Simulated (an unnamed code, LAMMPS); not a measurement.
# Glassy 71SiO2-12Al2O3-17CaO (mol %) (74 atoms): where an added charge goes, part 2 of 3

Aim: add and remove one electron in glassy 71SiO2-12Al2O3-17CaO (mol %) (74 atoms), with atoms held and relaxed, and read trapping energy and localisation.

unnamed code; Kohn-Sham DFT, LDA, PAW (set soft_2), plane waves.

The cell: 17 Si, 6 Al, 4 Ca and 47 O. The quench rate of 500 K/ps far exceeds what a furnace or splat quench reaches. The network of bonds at the start is that of the classical potential that made the cell. Sampling is at Γ alone, for a cell whose shortest periodic width is 10 Å.

So far. Step 2 (Single point at the start): The r.m.s. force at the start is 1.2 eV/Å. Step 3 (Relaxation): The relaxation converged after 10 steps, 5.36 eV below its start, with a largest force component of 0.025 eV/Å.

## Step 4: Single point at the relaxed geometry

One more single point at the end of the walk gives the fuller output and checks the residual forces.

input.yaml

```yaml
crystal:
  lattice:
    - [9.81697, 0.0, 0.0]
    - [0.0, 9.81697, 0.0]
    - [0.0, 0.0, 9.81697]
  atoms:
    - { symbol: Si, position: [0.83206, 0.29089, 0.64147] }
    - { symbol: Si, position: [0.837, 0.50076, 0.25681] }
    - { symbol: Si, position: [0.78912, 0.57085, 0.5642] }
    - { symbol: Si, position: [0.71466, 0.79794, 0.92094] }
    - { symbol: Si, position: [0.96596, 0.18676, 0.92302] }
    - { symbol: Si, position: [0.81804, 0.20192, 0.2133] }
    [... 62 atom lines left out ...]
    - { symbol: O, position: [0.71296, 0.52502, 0.14731] }
    - { symbol: O, position: [0.36153, 0.78217, 0.0618] }
    - { symbol: O, position: [0.32414, 0.63308, 0.53904] }
    - { symbol: O, position: [0.86395, 0.81698, 0.98227] }
    - { symbol: O, position: [0.60814, 0.87009, 0.02283] }
    - { symbol: O, position: [0.73357, 0.19656, 0.55245] }
kpoints:
  mp_grid: { grid: [1, 1, 1] }
hamiltonian:
  xc: lda
scf:
  occupations: { method: gaussian, width: 0.05 }
output:
  forces: true
  stress: true
  populations: true
  dos:
    method: { smearing: { sigma: 0.15 } }
    de: 0.1
    projected: { site_lists: { Al: [Al], Ca: [Ca], O: [O], Si: [Si] } }
  eigenvalues: true
  write_density: true
  write_potential: true
  volumetric_format: npy
```

Run with:

```bash
$ dft run input.yaml --threads 4 --pin off --max-ram 8192MiB --backend cpu --events-out ev --progress --plain --runs-dir out
```

Numbers of over 12 decimals in the logs are rounded to 6 here.

Log:

```text
[...]
Crystal: 74 atoms, lattice volume = 946.090 Å³
Basis set: ecut = 420 eV, 18613 PW (Γ)
Bands: 278, of which v1, the nominal top of the filled ones, is band 204 counted from 1 (203 counted from 0)
Symmetry: 1 space group operations
[...]
k-points: 1
[...]
SCF iter   1: F=—  HF=-46708.017215 eV  |F-HF|=—  |Δ(HF+E_count)|=         —  Δρ=1.37e-2  dr2=1.62e0  ethr=1.77e-3  ⟨swp⟩=8.0  Hψ=1424  notcnv=0  defer=57
[...]
SCF iter  10: F=-46707.541361 eV  HF=-46707.541361 eV  |F-HF|=1.24e-8  |Δ(HF+E_count)|=   3.59e-8  Δρ=1.10e-6  dr2=1.97e-8  ethr=2.45e-11  ⟨swp⟩=20.0  Hψ=2368  notcnv=0
SCF 1 converged in 10 iterations: F = -46707.541361 eV  dr2 = 1.97e-8
[...]
SCF converged after 10 iterations
Free energy (F): -46707.541361 eV
[...]
Internal energy: -46707.541361 eV  (E = F + TS)
E sigma→0 (E₀):  -46707.541361 eV
Fermi energy:    5.893269 eV
[...]
--- Forces (eV/Å), atoms counted from 1 ---
  atom   1  Si    -0.00312955     0.00385704     0.00261036
  atom   2  Si     0.00527275    -0.00040550     0.00278199
  atom   3  Si     0.00044963    -0.00503387     0.00731529
  atom   4  Si     0.00310055    -0.00360399     0.00483830
  atom   5  Si     0.00098461     0.00351222     0.00044631
  atom   6  Si     0.00658080    -0.00035211     0.00898746
  atom   7  Si     0.00264406    -0.00289235    -0.00531618
  atom   8  Si     0.00227788     0.00490789     0.00605945
  atom   9  Si    -0.00557209     0.00201815    -0.00374845
  atom  10  Si     0.00003543    -0.00380352     0.00326097
  atom  11  Si     0.00017779     0.00280275    -0.00025556
  atom  12  Si     0.00557499    -0.00710168    -0.00289312
  atom  13  Si    -0.00294168    -0.00147313     0.00978249
  atom  14  Si    -0.00008796     0.00539607     0.00447122
[...]
atom  73  O      0.00014017    -0.00115115    -0.00036407
  atom  74  O      0.00471341     0.00103472    -0.00045409
  max |Σ_I F_I| component: 8.62e-5 eV/Å
--- Stress (GPa, compression-positive) ---
       -3.055031      -0.585256      -0.442194
       -0.585256      -4.656784       1.245235
       -0.442194       1.245235      -2.920643
  P = ⅓ Tr σ = -3.5442 GPa (-35.442 kbar)
--- Band table (eV) ---
[...]
--- Löwdin populations: 74 sites ---
  site symbol       q [e]
     0     Si      2.2979
     1     Si      2.2974
     2     Si      2.3507
[...]
73      O      6.8138
  spilling = 0.013035 (of n_electrons = 408.000000)
```

Wall time 6 s (4 threads of Intel Xeon Platinum 8488C (Sapphire Rapids), shared host); peak memory 1.1 GiB; 22 s of CPU time.

The run gave:

| Quantity | Value |
| --- | --- |
| free energy | -46707.5414 eV |
| free energy per atom | -631.1830 eV/atom |
| SCF cycles | 10 |
| pressure | -3.544 GPa |
| r.m.s. force component | 0.00397 eV/Å |
| longest force | 0.0234 eV/Å |
| Fermi energy | 5.893 eV |
| gap (highest filled to lowest empty level) | 3.819 eV |
| spilling of the projection | 0.01303 |

Löwdin charges by element and coordination (they lack the spilled electrons, 0.072 e an atom on average):

```csv
element,coordination,atoms,mean charge (e),spread,least,most
Al,all,6,1.28,0.0375,1.22,1.33
Al,4,5,1.27,0.0408,1.22,1.33
Al,5,1,1.29,0,1.29,1.29
Ca,all,4,1.80,0.0132,1.79,1.82
O,all,47,-0.817,0.0604,-0.967,-0.742
O,1,1,-0.854,0,-0.854,-0.854
O,2,23,-0.784,0.0444,-0.963,-0.742
O,3,22,-0.845,0.0592,-0.967,-0.779
O,4,1,-0.892,0,-0.892,-0.892
Si,all,17,1.70,0.0382,1.61,1.75
```

States in the cell by windows of 1 eV, zero at the Fermi level; the larger projections on atomic orbitals stand beside the total:

```csv
from (eV),to (eV),total,O p,Si p
-14,-13,0.0,0.0,0.0
-13,-12,1.1,0.7,0.0
-12,-11,7.3,4.8,0.4
-11,-10,10.3,7.1,0.8
-10,-9,11.9,8.5,1.4
-9,-8,23.4,17.8,3.9
-8,-7,22.9,17.7,2.7
-7,-6,30.8,25.0,2.4
-6,-5,48.4,42.6,2.0
-5,-4,53.2,49.3,1.2
-4,-3,49.0,46.5,0.6
-3,-2,21.0,20.1,0.3
-2,-1,2.8,2.6,0.1
-1,1,0.0,0.0,0.0
1,2,1.4,0.0,0.0
2,3,0.6,0.0,0.0
3,4,11.8,0.6,1.0
4,5,29.9,1.7,3.6
```

Between -26 and -14 eV lie 118 more states.

The levels nearest the highest filled one (over half full), pooled over k-points and spins:

```csv
level less the highest filled one (eV),occupation
-0.746,2
-0.656,2
-0.559,2
-0.441,2
-0.106,2
0,2
3.82,0
5.07,0
5.32,0
5.55,0
5.63,0
5.79,0
```

Electrostatic potential energy in the bc plane at fractional x = 0.488, with atoms of Si and Al and Ca and O within 0.2 Å of it. With pseudopotentials it is smooth inside the atoms' cores, unlike the true potential.

Values in eV, 13 rows by 16 columns, each cell a mean:
```
  1  -3 -27 -19 -18  -3   8  10  10   9   9   9   9   6  -3  -7
  9   9   3 -29 -41 -21   5   9   9   9  10  10   9   8   8   8
 10  10   7 -12 -17  -3   5   4   2   5   8   9   8   6   7  10
 10  10   3 -22  -3   8   4 -16 -31 -15   4   8   7   2   1   8
 10   9   5  -1   5   8   3 -23 -40 -23   3   8   7 -24 -34   3
 10   7  -3 -11  -3  -5  -4   1  -6   1   8  10   9  -4 -10   8
  0 -20  -8  -4  -2 -31 -30   6   8   9   9  10  10  10  10   9
-11 -34  -8   8   8   2   0   7   9   9   9   8   7   5   6   2
 -1   4   8   8   8   6   4   6   9   9   7   7   3  -3   4  -3
  1   4  -3  -5   3   8   8   8   9   6  -1  -4   3   7   7   4
-11  -3  -9  -4  -7   7  10  10   8   0 -26 -33  -7   6   8   4
  1   2  -8  -8  -3   7  10  10   8   2 -12 -17   0   5   0  -3
 -7  -7 -30  -9   5   8  10  10   9   7   5   6   8   4 -10 -11
```
Columns run along b (9.8 Å; values clipped at the 3rd and 97th percentile), rows up along c (9.8 Å). Atoms in or near the plane, at fractional coordinates: Si at (0.26, 0.88), Al at (0.19, 0.17), Ca at (0.52, 0.67), O at (0.88, 0.63), O at (0.08, 0.44), O at (0.36, 0.50), O at (0.15, 0.99).

Valence density in the bc plane at fractional x = 0.488, with atoms of Si and Al and Ca and O within 0.2 Å of it. It is the smooth field of the valence electrons, not physical close to the nuclei.

Values in e/Å³, 13 rows by 16 columns, each cell a mean:
```
0.2 1.2 3.7 1.6 0.3 0.2 0.2 0.1 0.0 0.0 0.0 0.0 0.1 0.1 0.2 0.1
0.1 0.1 0.3 0.4 0.2 0.3 0.2 0.1 0.0 0.0 0.0 0.0 0.0 0.1 0.1 0.2
0.1 0.1 0.4 1.1 0.7 0.2 0.1 0.1 0.1 0.1 0.1 0.1 0.1 0.1 0.1 0.1
0.0 0.1 0.8 2.8 1.2 0.2 0.1 1.2 3.2 1.2 0.1 0.1 0.1 0.6 0.7 0.2
0.1 0.1 0.3 0.6 0.3 0.1 0.2 1.9 4.9 1.9 0.1 0.1 0.3 3.3 4.8 0.7
0.1 0.2 0.2 0.1 0.3 1.3 1.3 0.4 0.6 0.2 0.1 0.0 0.2 1.4 2.0 0.3
1.0 3.0 1.2 0.2 0.7 4.3 4.3 0.5 0.1 0.0 0.0 0.0 0.1 0.1 0.1 0.1
1.7 4.9 1.7 0.2 0.2 0.8 0.8 0.2 0.1 0.0 0.0 0.1 0.4 0.6 0.2 0.2
0.4 0.5 0.2 0.1 0.1 0.1 0.1 0.1 0.1 0.2 0.1 0.1 0.7 1.1 0.4 0.2
0.7 0.3 0.1 0.1 0.2 0.1 0.1 0.1 0.2 0.3 0.4 0.4 0.2 0.2 0.1 0.3
1.6 0.7 0.2 0.1 0.2 0.2 0.1 0.0 0.0 0.2 2.0 2.7 0.6 0.1 0.1 0.6
0.4 0.3 0.4 0.2 0.1 0.1 0.0 0.0 0.0 0.1 0.9 1.3 0.4 0.1 0.1 0.2
0.2 1.4 4.2 1.5 0.2 0.1 0.0 0.0 0.0 0.0 0.1 0.1 0.1 0.2 0.2 0.1
```
Columns run along b (9.8 Å), rows up along c (9.8 Å). Atoms in or near the plane, at fractional coordinates: Si at (0.26, 0.88), Al at (0.19, 0.17), Ca at (0.52, 0.67), O at (0.88, 0.63), O at (0.08, 0.44), O at (0.36, 0.50), O at (0.15, 0.99).

The highest filled and lowest empty levels differ by 3.82 eV (at Γ alone); a local or semilocal functional tends to put such gaps too low. In a disordered cell it changes from sample to sample, and tail or defect levels can set it. Mean Löwdin charges: Al +1.28, Ca +1.80, O -0.82, Si +1.70 e (they miss 1.3 % of the electrons, so they add up to more than the cell's charge).

## Step 5: An extra electron, atoms held

The electron count changes by one with the atoms held: a vertical process, on a uniform background, with spin and a narrow Fermi–Dirac smearing. Its energy against the neutral cell hangs on the program's zero of potential.

input.yaml

```yaml
crystal:
  lattice:
    - [9.81697, 0.0, 0.0]
    - [0.0, 9.81697, 0.0]
    - [0.0, 0.0, 9.81697]
  atoms:
    [... the 74 atom lines of step 4 ...]
total_charge: -1
kpoints:
  mp_grid: { grid: [1, 1, 1] }
hamiltonian:
  xc: lda
scf:
  occupations: { method: fermi_dirac, width: 0.01 }
  lower_state_search: "off"
output:
  forces: true
  stress: true
  populations: intrinsic
  dos:
    method: { smearing: { sigma: 0.1 } }
    de: 0.1
    projected: { site_lists: { Al: [Al], Ca: [Ca], O: [O], Si: [Si] } }
  eigenvalues: true
  write_density: true
  write_potential: true
  volumetric_format: npy
magnetization:
  spin_polarized: true
  initial_magnetization: 1
```

Log:

```text
[...]
Crystal: 74 atoms, lattice volume = 946.090 Å³
Basis set: ecut = 420 eV, 18613 PW (Γ)
Bands: 279, of which v1, the nominal top of the filled ones, is band 205 counted from 1 (204 counted from 0)
Symmetry: 1 space group operations
[...]
k-points: 1
[...]
Starting moments: Σ|m| = 1 μB on 74 of 74 sites
[...]
SCF iter   1: F=—  HF=-46745.101298 eV  |F-HF|=—  |Δ(HF+E_count)|=         —  Δρ=5.19e-2 (↑5.19e-2 ↓4.98e-2)  dr2=1.35e2  dr2_m=3.81e-1  M=1.000 μB ∫|m|=1.050 μB  β_m=1.00  ethr=3.10e-3  ⟨swp⟩=9.0  Hψ=2802  notcnv=0  defer=104
[...]
spin=Collinear: Resta preconditioning applied to the charge; magnetization (m = ρ↑ − ρ↓) channel mixes plain (no charge-response kernel on spin).
SCF iter   2: F=—  HF=-46715.672071 eV  |F-HF|=—  |Δ(HF+E_count)|=         —  Δρ=2.87e-2 (↑2.82e-2 ↓2.87e-2)  dr2=5.08e1  dr2_m=2.45e-1  M=0.094 μB ∫|m|=0.188 μB  β_m=0.30  ethr=3.10e-3  ⟨swp⟩=3.0  Hψ=1076  notcnv=0  defer=133
[...]
spin=Collinear: Kerker preconditioning applied to the charge; magnetization (m = ρ↑ − ρ↓) channel mixes plain (no charge-response kernel on spin).
SCF iter   3: F=—  HF=-46709.615504 eV  |F-HF|=—  |Δ(HF+E_count)|=    6.06e0  Δρ=2.06e-2 (↑2.06e-2 ↓2.05e-2)  dr2=3.14e1  dr2_m=1.28e-1  M=0.251 μB ∫|m|=0.301 μB  β_m=0.30  ethr=3.10e-3  ⟨swp⟩=6.0  Hψ=1292  notcnv=0  defer=132
SCF iter   4: F=—  HF=-46705.081120 eV  |F-HF|=—  |Δ(HF+E_count)|=    4.53e0  Δρ=1.27e-2 (↑1.23e-2 ↓1.27e-2)  dr2=1.53e1  dr2_m=6.06e-2  M=0.641 μB ∫|m|=0.661 μB  β_m=0.30  ethr=3.10e-3  ⟨swp⟩=3.5  Hψ=1272  notcnv=0  defer=138
[...]
SCF iter   9: F=—  HF=-46699.851361 eV  |F-HF|=—  |Δ(HF+E_count)|=   8.63e-2  Δρ=1.88e-3 (↑1.86e-3 ↓1.88e-3)  dr2=3.41e-1  dr2_m=2.50e-3  M=0.879 μB ∫|m|=0.893 μB  β_m=0.30  ethr=1.56e-4  ⟨swp⟩=4.5  Hψ=958  notcnv=0  defer=131
[...]
spin-set hold released at iteration 9 (site moments contracting): the magnetisation degrees of freedom join the quasi-Newton model from the next iteration; the mixer history was flushed
SCF iter  10: F=—  HF=-46699.841931 eV  |F-HF|=—  |Δ(HF+E_count)|=   9.43e-3  Δρ=1.45e-3 (↑1.45e-3 ↓1.44e-3)  dr2=2.81e-1  dr2_m=1.30e-3  M=0.907 μB ∫|m|=0.922 μB  β_m=0.51  ethr=8.34e-5  ⟨swp⟩=2.0  Hψ=552  notcnv=0  defer=131
[...]
SCF iter  12: F=—  HF=-46699.771731 eV  |F-HF|=—  |Δ(HF+E_count)|=   1.56e-2  Δρ=4.23e-4 (↑3.82e-4 ↓4.23e-4)  dr2=5.90e-3  dr2_m=3.73e-5  M=0.971 μB ∫|m|=0.995 μB  β_m=0.69  ethr=1.37e-5  ⟨swp⟩=7.5  Hψ=783  notcnv=0  defer=131
[...]
SCF iter  17: F=—  HF=-46699.771537 eV  |F-HF|=—  |Δ(HF+E_count)|=   1.70e-7  Δρ=3.72e-6 (↑3.72e-6 ↓3.72e-6)  dr2=4.75e-7  dr2_m=1.68e-9  M=0.964 μB ∫|m|=0.985 μB  β_m=0.70  ethr=5.87e-10  ⟨swp⟩=2.0  Hψ=754  notcnv=0  defer=131
SCF iter  18: F=-46699.771537 eV  HF=-46699.771537 eV  |F-HF|=2.11e-10  |Δ(HF+E_count)|=   4.03e-8  Δρ=1.10e-6 (↑1.10e-6 ↓1.10e-6)  dr2=4.90e-8  dr2_m=1.77e-10  M=0.964 μB ∫|m|=0.985 μB  ethr=2.44e-11  ⟨swp⟩=21.0  Hψ=5268  notcnv=0
SCF 1 converged in 18 iterations: F = -46699.771537 eV  dr2 = 4.90e-8
[...]
SCF converged after 18 iterations
Magnetization: 0.9641 μB (204.9820 up, 204.0180 down)
Absolute magnetization: 0.9871 μB (∫|ρ↑−ρ↓|, with the PAW one-centre terms)
[...]
Per-site moments (μB) at R_I (Å): [(0.000866909, 0.655995), (0.00230675, 0.657805), (0.000866523, 0.643267), (0.00109427, 0.658108), (0.00184777, 0.666091), [...]
Free energy (F): -46699.771537 eV
[...]
Internal energy: -46699.769738 eV  (E = F + TS)
E sigma→0 (E₀):  -46699.770638 eV
Entropy (-TS):   -0.001799 eV (-0.024 meV/atom)
Fermi energy:    7.781884 eV
[...]
Σ components = -46699.771537   (vs F -46699.771537, Δ=0.00e0)
--- Forces (eV/Å), atoms counted from 1 ---
  atom   1  Si     0.00278748     0.01352450     0.03509486
  atom   2  Si    -0.08427012     0.16507536    -0.06344997
  atom   3  Si    -0.02768893     0.00920206    -0.10635945
  atom   4  Si    -0.09727157    -0.06412866     0.14244863
[...]
atom  74  O      0.01770503    -0.00005689     0.00382198
  max |Σ_I F_I| component: 1.94e-5 eV/Å
--- Stress (GPa, compression-positive) ---
       -2.785870      -0.543805      -0.455940
       -0.543804      -4.402063       1.181045
       -0.455940       1.181045      -2.586327
  P = ⅓ Tr σ = -3.2581 GPa (-32.581 kbar)
--- Band table (eV) ---
[...]
--- intrinsic populations: 74 sites ---
  site symbol       q [e]    m [muB]
     0     Si      2.3258     0.0078
     1     Si      2.3315     0.0151
     2     Si      2.3787     0.0065
[...]
73      O      6.9108     0.0026
  spilling = 0.000000 (of n_electrons = 409.000000)
```

The job ended after 17 s (4 threads; peak memory 1.7 GiB; 64 s of CPU time).

An extra electron, atoms held: the energy stands 7.77 eV above that of the reference, with a moment of 0.96 μB.

The levels nearest the highest filled one (over half full), pooled over k-points and spins:

```csv
level less the highest filled one (eV),occupation
-3.90,1
-3.80,1
-3.79,1
0,0.982
0.08,0.018
1.29,0
1.43,0
1.56,0
```

Spin density in the bc plane at fractional x = 0.488, with atoms of Si and Al and Ca and O within 0.2 Å of it.

Values in units of 1e-3 e/Å³, 13 rows by 16 columns, each cell a mean:
```
 0.7  0.2  3.0  0.8  0.8  0.8  0.6  1.5  3.0  3.9  3.5  2.2  1.3  1.1  1.0  0.9
 0.3  0.2  0.3  0.4  0.4  0.6  0.7  1.5  2.5  2.6  2.0  1.5  1.5  1.5  1.0  0.4
 0.4  0.3  0.2  0.3  0.2  1.0  1.4  2.0  2.3  1.9  1.2  0.9  1.4  1.7  1.1  0.5
 0.6  0.4  0.0  0.9  0.3  0.6  0.9  0.9  1.2  0.5  0.6  0.7  0.8  0.6  0.5  0.4
 0.6  1.0  0.9  0.4  0.3  0.5  0.3  1.3  1.6  0.3  0.4  0.5  0.2  2.6  4.5  0.2
 0.5  0.9  1.6  1.4  0.5 -0.1 -0.2  0.2  0.9  1.0  0.6  0.5  0.2  0.2  0.3  0.1
 0.1  0.7  0.2  0.7  0.2  4.4  2.8  0.2  1.3  1.5  1.2  0.9  0.5  0.3  0.5  0.5
 0.8  6.4  1.0  0.6  0.6  0.7  0.7  1.1  1.6  1.8  1.9  1.2  0.2  0.3  0.6  1.4
 1.2  0.4  0.8  1.5  1.6  1.7  2.2  2.1  1.3  1.1  1.5  1.2  0.3  0.5  0.9  2.7
 0.3  0.8  2.1  2.0  1.3  1.3  2.0  1.9  1.0  0.3  0.5  0.7  0.9  1.1  1.4  1.0
 0.4  0.1  0.7  0.5  0.8  1.2  1.8  2.3  2.6  2.3  2.2  3.7  0.6  1.2  1.2  0.2
 0.3  0.1  0.1  0.6  1.8  1.9  2.1  3.0  4.9  8.4  9.3  1.6  0.1  0.5  1.0  0.6
 1.0  0.3  3.7  1.0  1.1  1.6  1.6  2.6  4.5  6.8  6.6  2.6  0.5  0.4  0.5  0.9
```
Columns run along b (9.8 Å), rows up along c (9.8 Å). Atoms in or near the plane, at fractional coordinates: Si at (0.26, 0.88), Al at (0.19, 0.17), Ca at (0.52, 0.67), O at (0.88, 0.63), O at (0.08, 0.44), O at (0.36, 0.50), O at (0.15, 0.99).

## Step 6: An extra electron, atoms relaxed

The atoms now respond to the charge; the energy gained comes from screening by the atoms, from trapping if the charge localises, and from any strain left in the reference.

input.yaml, the sections that differ from step 5:

```yaml
output:
  forces: true
relax:
  f_tol: 0.05
  max_steps: 90
# crystal, total_charge, kpoints, hamiltonian, scf, magnetization: as in step 5
```

Log:

```text
[...]
Crystal: 74 atoms, lattice volume = 946.090 Å³
Basis set: ecut = 420 eV, 18613 PW (Γ)
Bands: 279, of which v1, the nominal top of the filled ones, is band 205 counted from 1 (204 counted from 0)
Symmetry: 1 space group operations
[...]
k-points: 1
[...]
Starting moments: Σ|m| = 1 μB on 74 of 74 sites
[...]
SCF iter   1: F=—  HF=-46745.101298 eV  |F-HF|=—  |Δ(HF+E_count)|=         —  Δρ=5.19e-2 (↑5.19e-2 ↓4.98e-2)  dr2=1.35e2  dr2_m=3.81e-1  M=1.000 μB ∫|m|=1.050 μB  β_m=1.00  ethr=3.10e-3  ⟨swp⟩=9.0  Hψ=2802  notcnv=0  defer=104
[...]
SCF iter  15: F=-46699.771534 eV  HF=-46699.771535 eV  |F-HF|=1.25e-6  |Δ(HF+E_count)|=   1.33e-5  Δρ=1.67e-5 (↑1.67e-5 ↓1.59e-5)  dr2=1.15e-5  dr2_m=1.02e-7  M=0.964 μB ∫|m|=0.985 μB  ethr=1.53e-8  ⟨swp⟩=2.0  Hψ=1699  notcnv=0
SCF 1 converged in 15 iterations: F = -46699.771534 eV  dr2 = 1.15e-5
[...]
relax step   1: F+E_penalty+E_count = -46699.77153401 eV  Δ(F+E_penalty+E_count) = +0.000e0 eV  max|allowed force component| = 2.221e-1 eV/Å  Δτ_max = 0.0000 Å  (15 SCF iters, dr2 threshold 6.25e-5 eV, accepted)
[...]
relax step   2: F+E_penalty+E_count = -46699.78280732 eV  Δ(F+E_penalty+E_count) = -1.127e-2 eV  max|allowed force component| = 1.325e-1 eV/Å  Δτ_max = 0.0117 Å  (6 SCF iters, dr2 threshold 3.08e-6 eV, accepted)
[...]
relax step   3: F+E_penalty+E_count = -46699.79147003 eV  Δ(F+E_penalty+E_count) = -8.663e-3 eV  max|allowed force component| = 5.291e-2 eV/Å  Δτ_max = 0.0192 Å  (8 SCF iters, accepted)
[...]
relax step   4: F+E_penalty+E_count = -46699.79132939 eV  Δ(F+E_penalty+E_count) = +1.406e-4 eV  max|allowed force component| = 5.268e-2 eV/Å  Δτ_max = 0.0207 Å  (7 SCF iters, rejected (line search))
[...]
relax step   5: F+E_penalty+E_count = -46699.79311035 eV  Δ(F+E_penalty+E_count) = -1.640e-3 eV  max|allowed force component| = 3.313e-2 eV/Å  Δτ_max = 0.0101 Å  (7 SCF iters, accepted)
SCF converged after 7 iterations
Magnetization: 0.9777 μB (204.9888 up, 204.0112 down)
Absolute magnetization: 1.0026 μB (∫|ρ↑−ρ↓|, with the PAW one-centre terms)
[...]
Per-site moments (μB) at R_I (Å): [(0.000776272, 0.656147), (0.00252369, 0.658824), (0.000836611, 0.643454), (0.00107812, 0.658602), (0.00173118, 0.666998), [...]
Free energy (F): -46699.793110 eV
[...]
Internal energy: -46699.791885 eV  (E = F + TS)
E sigma→0 (E₀):  -46699.792498 eV
Entropy (-TS):   -0.001225 eV (-0.017 meV/atom)
Fermi energy:    7.743044 eV
[...]
--- Forces (eV/Å), atoms counted from 1 ---
  atom   1  Si     0.00224733     0.00455005     0.00379434
  atom   2  Si     0.02164940    -0.00488758     0.00148981
  atom   3  Si    -0.01871169     0.00995178     0.00625440
  atom   4  Si     0.00613571     0.01283928    -0.01575918
  atom   5  Si     0.01043452     0.01829092     0.01407513
  atom   6  Si     0.01492745     0.00948568     0.01145010
  atom   7  Si     0.00238552     0.00121246    -0.00698653
  atom   8  Si    -0.01155537    -0.00358934    -0.00179899
  atom   9  Si     0.02769583     0.00059069     0.00151204
  atom  10  Si    -0.01031920     0.00005513     0.00555014
  atom  11  Si     0.00697750    -0.00546436    -0.02132661
  atom  12  Si     0.00873518    -0.00740726    -0.00073240
  atom  13  Si     0.00472138    -0.00782170     0.01022643
  atom  14  Si    -0.01060467    -0.00798399     0.01356673
[...]
atom  73  O     -0.00574389    -0.01459566    -0.00080878
  atom  74  O     -0.00435691     0.00825866    -0.00406396
  max |Σ_I F_I| component: 3.74e-5 eV/Å
--- Relaxed structure (5 steps of the walk, 4 accepted, 0 SCFs on fresh bases) ---
  F+E_penalty+E_count = -46699.79311035 eV   max|allowed force component| = 3.313e-2 eV/Å
  atoms:
    - { symbol: Si, position: [0.832071, 0.290333, 0.641140] }
    - { symbol: Si, position: [0.836188, 0.500940, 0.256687] }
    - { symbol: Si, position: [0.788893, 0.570370, 0.564476] }
    - { symbol: Si, position: [0.714732, 0.798285, 0.920528] }
[...]
- { symbol: O, position: [0.733227, 0.196614, 0.551921] }
```

It took 32 s on 4 threads; peak memory 1.6 GiB; 2 min of CPU time.

The relaxation converged after 5 steps, 0.0216 eV below its start, with a largest force component of 0.033 eV/Å.

An extra electron, atoms relaxed: the energy stands 7.75 eV above that of the reference, with a moment of 0.98 μB.

[end of part 2 of 3]

[Logs are printed without paths, hosts, clocks, repeated set-up lines and the standing remarks that a program may print on its own settings, such as how far it seeks lower states.]

[Hosts, paths, dates, database ids (printed as entryN), source tags and the programs' standing remarks are cut or masked in the printed files.]
